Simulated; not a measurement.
# Simulated STM of 1 layer of CaS on Ag(100), part 2 of 3

Wanted: filled- and empty-state images of 1 layer of CaS on Ag(100).

Plane-wave DFT, PBE-D3(BJ), built-in PAW (the session's first sound run).

So far, work function, upper face (eV): step 2 (relaxation) 3.28.

## Step 3: Band densities for the images

This step: plane-wave DFT, PBE-D3(BJ), built-in PAW; Tersoff-Hamann images.

In the Tersoff-Hamann model the current follows the density of the states between the Fermi level and the bias, at the tip's place. That density is a faint tail, so the mesh is dense, empty bands are added and converged tightly, and narrow windows give the spectrum.

Input file input.yaml:

```yaml
crystal:
  lattice:
    - [4.02343758, 0.0, 0.0]
    - [0.0, 4.02343758, 0.0]
    - [0.0, 0.0, 25.735]
  atoms:
    - { symbol: Ag, position: [0.0, 0.5, 0.330289489] }
    - { symbol: Ag, position: [0.5, 0.0, 0.330289489] }
    - { symbol: Ag, position: [0.0, 0.0, 0.4097532543] }
    - { symbol: Ag, position: [0.5, 0.5, 0.4097532543] }
    - { symbol: Ag, position: [0.0, 0.5, 0.4905607797] }
    - { symbol: Ag, position: [0.5, 0.0, 0.4905607797] }
    - { symbol: Ag, position: [0.0, 0.0, 0.5649858168] }
    - { symbol: Ag, position: [0.5, 0.5, 0.5813486771] }
    - { symbol: S, position: [0.5, 0.5, 0.6843500885] }
    - { symbol: Ca, position: [0.0, 0.0, 0.6786805727] }
kpoints:
  mp_grid: { grid: [16, 16, 1] }
hamiltonian:
  xc: pbe
  dispersion: d3bj
scf:
  occupations: { method: fermi_dirac, width: 0.05 }
  convergence: { dr2_threshold: 1.0e-09 }
  n_extra_bands: 22
efield:
  axis: 3
  dipole_correction: true
  ramp_position: 0.97
  ramp_width: 0.06
output:
  band_densities:
    - { e_range: [-0.1, 0] }
    - { e_range: [-0.5, 0] }
    - { e_range: [-1.0, 0] }
    - { e_range: [0, 0.1] }
    - { e_range: [0, 0.5] }
    - { e_range: [0, 1.0] }
    - { e_range: [-2.0, -1.8] }
    - { e_range: [-1.8, -1.6] }
    - { e_range: [-1.6, -1.4] }
    - { e_range: [-1.4, -1.2] }
    - { e_range: [-1.2, -1.0] }
    - { e_range: [-1.0, -0.8] }
    - { e_range: [-0.8, -0.6] }
    - { e_range: [-0.6, -0.4] }
    - { e_range: [-0.4, -0.2] }
    - { e_range: [-0.2, 0.0] }
    - { e_range: [0.0, 0.2] }
    - { e_range: [0.2, 0.4] }
    - { e_range: [0.4, 0.6] }
    - { e_range: [0.6, 0.8] }
    - { e_range: [0.8, 1.0] }
    - { e_range: [1.0, 1.2] }
    - { e_range: [1.2, 1.4] }
    - { e_range: [1.4, 1.6] }
    - { e_range: [1.6, 1.8] }
    - { e_range: [1.8, 2.0] }
  band_residual_tolerance: 0.0001
  dos: { projected: true, e_range: [-5, 4] }
  write_potential: true
  write_density: true
  volumetric_format: npy
```

Run with:

```console
$ dft run input.yaml --threads 4 --pin off --max-ram 6144MiB --backend cpu --events-out ev --progress --plain --runs-dir out
```

Numbers of over 12 decimals in the logs are rounded to 6 here.

The log of the run:

```text
[...]
Crystal: 10 atoms, lattice volume = 416.599 Å³
Basis set: ecut = 420 eV, 8175 PW (Γ)
Bands: 106, of which v1, the nominal top of the filled ones, is band 84 counted from 1 (83 counted from 0)
Symmetry: 8 space group operations
[...]
k-points: 45 of 256
[...]
SCF iter   1: F=—  HF=-63449.662078 eV  |F-HF|=—  |Δ(HF+E_count)|=         —  Δρ=1.66e-3  dr2=2.85e-1  ethr=1.77e-3  p=0.063 e·Å  D=2.72e-2 V/Å  ΔV_dip=-0.70 eV  dr2_dipole=1.66e-1  V_vac-E_F(+/−)=3.46/4.16 eV  ⟨swp⟩=7.9  Hψ=20877  notcnv=0  defer=390
[...]
SCF iter  10: F=-63449.655324 eV  HF=-63449.655324 eV  |F-HF|=3.64e-11  |Δ(HF+E_count)|=  3.78e-10  Δρ=2.26e-7  dr2=2.40e-10  ethr=1.00e-12  p=0.086 e·Å  D=3.75e-2 V/Å  ΔV_dip=-0.97 eV  dr2_dipole=1.14e-11  V_vac-E_F(+/−)=3.24/4.21 eV  ⟨swp⟩=19.4  Hψ=23119  notcnv=0
SCF 1 converged in 10 iterations: F = -63449.655324 eV  dr2 = 2.40e-10
[...]
SCF converged after 10 iterations
Free energy (F): -63449.655324 eV
[...]
Internal energy: -63449.634720 eV  (E = F + TS)
E sigma→0 (E₀):  -63449.645022 eV
Entropy (-TS):   -0.020604 eV (-2.060 meV/atom)
Fermi energy:    4.464683 eV
Dipole field:    D = 0.037518 V/Å  (p = 0.086376 e·Å, saw-weighted, corrected)
Work function:   Φ+ = 3.2409 eV   Φ− = 4.2065 eV
[...]
--- Band table (eV; the first three rows and the last of 45) ---
  k-point 0: bands = [... 80 lower, 2.4163, 2.6821, 2.6821, 4.4413, 5.6025, 5.9292, 6.8805, 6.8805, ... 18 higher]
  k-point 1: bands = [... 80 lower, 2.4830, 2.5762, 2.6532, 4.4920, 5.6763, 6.0225, 6.6059, 6.9738, ... 18 higher]
  k-point 2: bands = [... 80 lower, 2.2697, 2.5737, 2.6839, 4.6302, 5.8776, 5.9229, 6.2717, 7.1526, ... 18 higher]
  k-point 44: bands = [... 80 lower, 3.8266, 4.1032, 4.1032, 4.2711, 4.3924, 4.3924, 4.6157, 4.6400, ... 18 higher]
--- Band densities, each state counted as filled ---
  window                                       electrons  max residual (eV)  cut levels
  e_range: [-0.1, 0]                            0.273438             4.6e-6           0
  e_range: [-0.5, 0]                            1.312500             4.6e-6           0
  e_range: [-1, 0]                              2.414062             4.6e-6           0
  e_range: [0, 0.1]                             0.250000             1.6e-5           0
  e_range: [0, 0.5]                             1.265625             2.3e-5           0
  e_range: [0, 1]                               2.718750             4.8e-5           0
  e_range: [-2, -1.8]                           0.757812             2.8e-6           0
  e_range: [-1.8, -1.6]                         0.500000             2.5e-6           0
  e_range: [-1.6, -1.4]                         0.406250             1.1e-6           0
  e_range: [-1.4, -1.2]                         0.515625             1.1e-6           0
  e_range: [-1.2, -1]                           0.343750             1.1e-6           0
  e_range: [-1, -0.8]                           0.656250             1.2e-6           0
  e_range: [-0.8, -0.6]                         0.351562             2.2e-6           0
  e_range: [-0.6, -0.4]                         0.406250             2.8e-6           0
  e_range: [-0.4, -0.2]                         0.421875             2.1e-6           0
  e_range: [-0.2, 0]                            0.578125             4.6e-6           0
  e_range: [0, 0.2]                             0.484375             2.2e-5           0
  e_range: [0.2, 0.4]                           0.562500             2.3e-5           0
  e_range: [0.4, 0.6]                           0.484375             4.8e-5           0
  e_range: [0.6, 0.8]                           0.656250             4.1e-5           0
  e_range: [0.8, 1]                             0.531250             4.8e-5           0
  e_range: [1, 1.2]                             0.476562             3.7e-5           0
  e_range: [1.2, 1.4]                           0.593750             3.5e-5           0
  e_range: [1.4, 1.6]                           0.414062             2.7e-5           0
  e_range: [1.6, 1.8]                           0.570312             3.2e-5           0
  e_range: [1.8, 2]                             0.812500             3.5e-5           0
```

It took 83 s on 4 threads of Intel Xeon Platinum 8375C at 2.90GHz (Ice Lake), shared host; peak memory 2.5 GiB.

In the SCF lines HF is the Harris–Foulkes energy and dr2 the Hartree energy of the density residual, in eV; the loop may stop once dr2 is under the threshold and the program's other checks hold. Hψ counts applications of the Hamiltonian.

Numbers from this step:

```yaml
energy_at_zero_smearing: -63449.6450 eV
work_function_upper_face: 3.241 eV
work_function_lower_face: 4.206 eV
dipole_along_the_normal: 0.08638 e·Å
decay_constant_at_minus_0p1_v: 0.9282 Å⁻¹
decay_constant_at_minus_0p5_v: 1.046 Å⁻¹
decay_constant_at_minus_1_v: 1.085 Å⁻¹
decay_constant_at_plus_0p1_v: 0.8341 Å⁻¹
decay_constant_at_plus_0p5_v: 0.8328 Å⁻¹
decay_constant_at_plus_1_v: 0.8354 Å⁻¹
step_between_the_vacuum_levels: -0.9655 eV
```

Tip height over the top atom over a1 and a2. Constant current at the density 9.628e-06 e/Å^3, sample bias +0.1 V.

Ten even steps from '0' (3.993 Å) to '9' (4.017 Å):
```
110000000000000000000000001
100000000000000000000000000
000000111111111111111100000
000011111222222222211111000
000011222222333322222211000
000112223334444443332221100
000112233444555544433221100
000112334455666655443321100
000122344567777776544322100
000122345677788777654322100
000122445778899887754422100
000123456778999987765432100
000123456789999998765432100
000123456789999998765432100
000123456778999987765432100
000122445778899887754422100
000122345677788777654322100
000122344567777776544322100
000112334455666655443321100
000112233444555544433221100
000112223334444443332221100
000011222222333322222211000
000011111222222222211111000
000000111111111111111100000
100000000000000000000000000
110000000000000000000000001
111000000000000000000000011
```
Columns: a1 from 0 to 0.963; rows upwards: a2 from 0 to 0.963.

Tip height over the top atom over a1 and a2. Constant current at the density 4.048e-04 e/Å^3, sample bias +0.5 V.

Ten even steps from '_' (2.41 Å) to '@' (2.60 Å):
```
******++++==----::....____________....::----==++++****
****++++++==----::::....________....::::----==++++++**
++++++++====----::::::............::::::----====++++++
++++++========------::::::::::::::::------========++++
==============----------------------------============
--------========================================------
------------======++++++++****++++++++======----------
::::::::----====++++******####******++++====----::::::
....::::----==++++**################**++++==----::::..
......::::--==++**####%%%%%%%%%%%%####**++==--::::....
____....::--==++**##%%%%@@@@@@@@%%%%##**++==--::....__
______..::--==++**##%%@@@@@@@@@@@@%%##**++==--::..____
______..::--==**####%%@@@@@@@@@@@@%%####**==--::..____
______..::--==**####%%@@@@@@@@@@@@%%####**==--::..____
______..::--==++**##%%@@@@@@@@@@@@%%##**++==--::..____
____....::--==++**##%%%%@@@@@@@@%%%%##**++==--::....__
......::::--==++**####%%%%%%%%%%%%####**++==--::::....
....::::----==++++**################**++++==----::::..
::::::::----====++++******####******++++====----::::::
------------======++++++++****++++++++======----------
--------========================================------
==============----------------------------============
++++++========------::::::::::::::::------========++++
++++++++====----::::::............::::::----====++++++
****++++++==----::::....________....::::----==++++++**
******++++==----::....____________....::----==++++****
******++++==----::....____________....::----==++++****
```
Columns: a1 from 0 to 0.963; rows upwards: a2 from 0 to 0.963.

Tip height over the top atom over a1 and a2. Constant current at the density 3.929e-05 e/Å^3, sample bias +0.5 V.

Values in Å, 12 rows by 16 columns, each cell a mean:
```
3.990 3.990 3.990 3.991 3.992 3.993 3.993 3.993 3.993 3.993 3.993 3.992 3.992 3.991 3.990 3.990
3.990 3.991 3.992 3.993 3.995 3.997 3.998 3.998 3.999 3.998 3.997 3.996 3.994 3.993 3.991 3.990
3.991 3.992 3.994 3.997 4.000 4.003 4.005 4.006 4.006 4.005 4.004 4.001 3.998 3.995 3.993 3.991
3.991 3.993 3.996 4.000 4.004 4.008 4.012 4.014 4.014 4.013 4.010 4.007 4.003 3.998 3.994 3.992
3.991 3.993 3.997 4.003 4.008 4.013 4.018 4.021 4.021 4.020 4.016 4.011 4.006 4.000 3.995 3.992
3.991 3.993 3.998 4.004 4.010 4.016 4.021 4.024 4.025 4.023 4.019 4.013 4.007 4.001 3.996 3.992
3.991 3.993 3.997 4.003 4.009 4.015 4.020 4.023 4.023 4.022 4.018 4.013 4.007 4.001 3.996 3.992
3.991 3.993 3.997 4.002 4.007 4.012 4.016 4.018 4.019 4.017 4.014 4.010 4.005 4.000 3.995 3.992
3.991 3.992 3.995 3.998 4.002 4.006 4.009 4.010 4.010 4.010 4.007 4.005 4.001 3.997 3.994 3.992
3.991 3.991 3.993 3.995 3.997 4.000 4.001 4.002 4.003 4.002 4.001 3.999 3.996 3.994 3.992 3.991
3.990 3.990 3.991 3.992 3.993 3.994 3.995 3.995 3.996 3.995 3.995 3.994 3.993 3.992 3.991 3.990
3.990 3.990 3.990 3.991 3.991 3.992 3.992 3.992 3.992 3.992 3.992 3.992 3.991 3.990 3.990 3.990
```
Columns: a1 from 0 to 0.963; rows upwards: a2 from 0 to 0.963.

Tip height over the top atom over a1 and a2. Constant current at the density 1.749e-06 e/Å^3, sample bias -0.1 V.

Ten even steps from '0' (3.90 Å) to '9' (4.12 Å):
```
000001112223333332221110000
000001122233333333222110000
000011222333444433322211000
000112223344444444332221100
011122334445555554443322111
111223344556666665544332211
112223445566777766554432221
222234456677777777665443222
222334556778888887765543322
223344567788899888776544332
233345667889999998876654333
333445677889999998877654433
333445677899999999877654433
333445677899999999877654433
333445677889999998877654433
233345667889999998876654333
223344567788899888776544332
222334556778888887765543322
222234456677777777665443222
112223445566777766554432221
111223344556666665544332211
011122334445555554443322111
000112223344444444332221100
000011222333444433322211000
000001122233333333222110000
000001112223333332221110000
000000112222333322221100000
```
Columns: a1 from 0 to 0.963; rows upwards: a2 from 0 to 0.963.

Density over a1 and a2. Constant height 4 Å over the top atom, sample bias +0.5 V.

Ten even steps from '0' (3.86 × 1e-5 e/Å³) to '9' (4.10 × 1e-5 e/Å³):
```
000000000000000000000000000
000000000000000000000000000
000000001111111111110000000
000000111122222222111100000
000001112223333332221110000
000011122334444443322111000
000011233445555554433211000
000112234556666665543221100
000112345566777766554321100
000122345677888877654322100
000123456678899887665432100
000123456788999988765432100
000123456789999998765432100
000123456789999998765432100
000123456788999988765432100
000123456678899887665432100
000122345677888877654322100
000112345566777766554321100
000112234556666665543221100
000011233445555554433211000
000011122334444443322111000
000001112223333332221110000
000000111122222222111100000
000000001111111111110000000
000000000000000000000000000
000000000000000000000000000
000000000000000000000000000
```
Columns: a1 from 0 to 0.963; rows upwards: a2 from 0 to 0.963.

Table of local density of states 4 A over the top atom by energy, zero at the Fermi level; values in e/(Å³ eV):

| energy (eV) | mean over the cell | over S (atom 9) | over Ca (atom 10) |
| --- | --- | --- | --- |
| -1.90 | 1.6e-5 | 3.0e-5 | 8.0e-6 |
| -1.70 | 1.7e-5 | 2.5e-5 | 1.2e-5 |
| -1.50 | 1.7e-5 | 2.3e-5 | 1.3e-5 |
| -1.30 | 2.0e-5 | 3.0e-5 | 1.3e-5 |
| -1.10 | 7.0e-6 | 1.1e-5 | 4.2e-6 |
| -0.90 | 1.7e-5 | 2.7e-5 | 9.8e-6 |
| -0.70 | 6.2e-6 | 1.0e-5 | 3.5e-6 |
| -0.50 | 4.7e-6 | 8.6e-6 | 2.2e-6 |
| -0.30 | 9.2e-6 | 1.7e-5 | 4.0e-6 |
| -0.10 | 1.3e-5 | 1.8e-5 | 9.5e-6 |
| -0.05 | 1.7e-5 | 2.2e-5 | 1.5e-5 |
| 0.05 | 9.6e-5 | 9.9e-5 | 9.6e-5 |
| 0.10 | 7.2e-5 | 7.6e-5 | 7.1e-5 |
| 0.30 | 8.7e-5 | 9.0e-5 | 8.5e-5 |
| 0.50 | 9.0e-5 | 9.7e-5 | 8.7e-5 |
| 0.70 | 8.3e-5 | 9.3e-5 | 7.8e-5 |
| 0.90 | 4.7e-5 | 5.2e-5 | 4.5e-5 |
| 1.10 | 9.7e-5 | 9.8e-5 | 1.0e-4 |
| 1.30 | 2.8e-4 | 2.7e-4 | 2.9e-4 |
| 1.50 | 3.8e-4 | 3.6e-4 | 4.0e-4 |
| 1.70 | 4.6e-4 | 4.2e-4 | 5.0e-4 |
| 1.90 | 5.2e-4 | 4.7e-4 | 6.1e-4 |

States from 0 to 0.1 eV. Planar mean of the window's density against height over the top atom:

| height over the top atom (Å) | planar mean of the window's density (e/Å³) |
| --- | --- |
| 1.50 | 3.4e-4 |
| 1.75 | 2.6e-4 |
| 2.00 | 1.9e-4 |
| 2.25 | 1.4e-4 |
| 2.50 | 9.9e-5 |
| 2.75 | 6.9e-5 |
| 3.00 | 4.8e-5 |
| 3.25 | 3.3e-5 |
| 3.50 | 2.2e-5 |
| 3.75 | 1.5e-5 |
| 4.00 | 9.6e-6 |
| 4.25 | 6.3e-6 |
| 4.50 | 4.1e-6 |
| 4.75 | 2.6e-6 |
| 5.00 | 1.7e-6 |
| 5.25 | 1.1e-6 |
| 5.50 | 6.9e-7 |
| 5.75 | 4.4e-7 |
| 6.00 | 2.8e-7 |
| 6.25 | 1.7e-7 |
| 6.50 | 1.1e-7 |
| 6.75 | 6.7e-8 |

Projected DOS per atom over height of the atomic layer and energy from the Fermi level. Layers: Ag2 Ag2 Ag2 Ag2 CaS from below.

Ten even steps from '_' (0.05 states/eV) to '@' (4.25 states/eV), each cell a mean:
```
__________
__________
__________
__________
__________
__________
__________
__________
__________
__________
__________
__________
__________
__________
________..
______..--
::::::::::
@@%%##==..
@@++%%##..
@@==**@@..
%%****@@..
++****##__
```
Columns: height of the atomic layer (Å) from 8.5 to 17.5 (not evenly spaced); rows upwards: energy from the Fermi level (eV) from -4.97 to 3.92.

Band density in the ca plane at fractional y = 0.000, with atoms of Ag and Ca within 0.2 Å of it.

Ten steps, logarithmic in the rise over the least value, from '0' (0.00 × 1e-2 Å⁻³) to '9' (1.16 × 1e-2 Å⁻³), each cell a mean:
```
44797566665348866766445553110000000000000000
54565666665545656665333332100000000000000000
54555665566555666654211111100000000000000000
44445555776555666543100111100000000000000000
44445556997455665543100111100000000000000000
44444556997455555542100111100000000000000000
44445555886555665543100111100000000000000000
54455555666555666554200111100000000000000000
54555666666555666664322221100000000000000000
44676566665446766765444442110000000000000000
45898667665358976776445663210000000000000000
```
Columns run along c (16.0 Å, from fractional 0.37 to 0.99 of the cell), rows up along a (4.0 Å). Atoms in or near the plane, at fractional coordinates: Ag at (0.41, 0.00), Ag at (0.49, 0.50), Ag at (0.56, 0.00), Ca at (0.68, 0.00).

Band density in the ca plane at fractional y = 0.000, with atoms of Ag and Ca within 0.2 Å of it.

Values in units of 1e-2 Å⁻³, 6 rows by 16 columns, each cell a mean:
```
0.7 1.8 1.0 0.7 0.6 1.5 1.2 0.4 0.4 0.1 0.0 0.0 0.0 0.0 0.0 0.0
0.5 0.7 0.8 0.8 0.6 0.9 0.7 0.1 0.1 0.0 0.0 0.0 0.0 0.0 0.0 0.0
0.4 0.6 1.2 3.5 0.6 0.7 0.4 0.0 0.0 0.0 0.0 0.0 0.0 0.0 0.0 0.0
0.5 0.6 1.0 2.6 0.6 0.8 0.4 0.1 0.0 0.0 0.0 0.0 0.0 0.0 0.0 0.0
0.5 0.8 0.9 0.7 0.5 0.9 0.8 0.2 0.1 0.0 0.0 0.0 0.0 0.0 0.0 0.0
0.8 2.5 1.0 0.6 0.8 2.1 1.3 0.5 0.6 0.1 0.0 0.0 0.0 0.0 0.0 0.0
```
Columns run along c (16.0 Å, from fractional 0.37 to 0.99 of the cell), rows up along a (4.0 Å). Atoms in or near the plane, at fractional coordinates: Ag at (0.41, 0.00), Ag at (0.49, 0.50), Ag at (0.56, 0.00), Ca at (0.68, 0.00).

Band density in the ca plane at fractional y = 0.000, with atoms of Ag and Ca within 0.2 Å of it.

Ten steps, logarithmic in the rise over the least value, from '0' (0.00 Å⁻³) to '9' (0.11 Å⁻³), each cell a mean:
```
45898665544347866765444553100000000000000000
45666665554445666654333222100000000000000000
44555555555455666553111111100000000000000000
44455556776555555542100111100000000000000000
44445557997545555432000111100000000000000000
44445557998445555431000111100000000000000000
44455556887555555432000111100000000000000000
44455555565555666543101111100000000000000000
44555555555445666654222111100000000000000000
45787665554347766665344442100000000000000000
46898665544358976765445653100000000000000000
```
Columns run along c (16.0 Å, from fractional 0.37 to 0.99 of the cell), rows up along a (4.0 Å). Atoms in or near the plane, at fractional coordinates: Ag at (0.41, 0.00), Ag at (0.49, 0.50), Ag at (0.56, 0.00), Ca at (0.68, 0.00).

By hand: a state at energy E under a flat barrier decays with κ = 0.512 √(barrier in eV) Å⁻¹. For the window at +0.1 V the mean barrier is 3.24 − (+0.05) = 3.19 eV, so κ = 0.92 Å⁻¹ for states at the zone centre; the fit gives 0.83 Å⁻¹. It is smaller, as where the barrier has not reached its full height so near the surface.

Over the biases and setpoints the corrugation runs from 0.023 to 0.78 Å.

[end of part 2 of 3]

[Logs are printed without paths, hosts, clocks, repeated set-up lines and the standing remarks that a program may print on its own settings, such as how far it seeks lower states.]

[Hosts, paths, dates, database ids (printed as entryN), source tags and the programs' standing remarks are cut or masked in the printed files.]
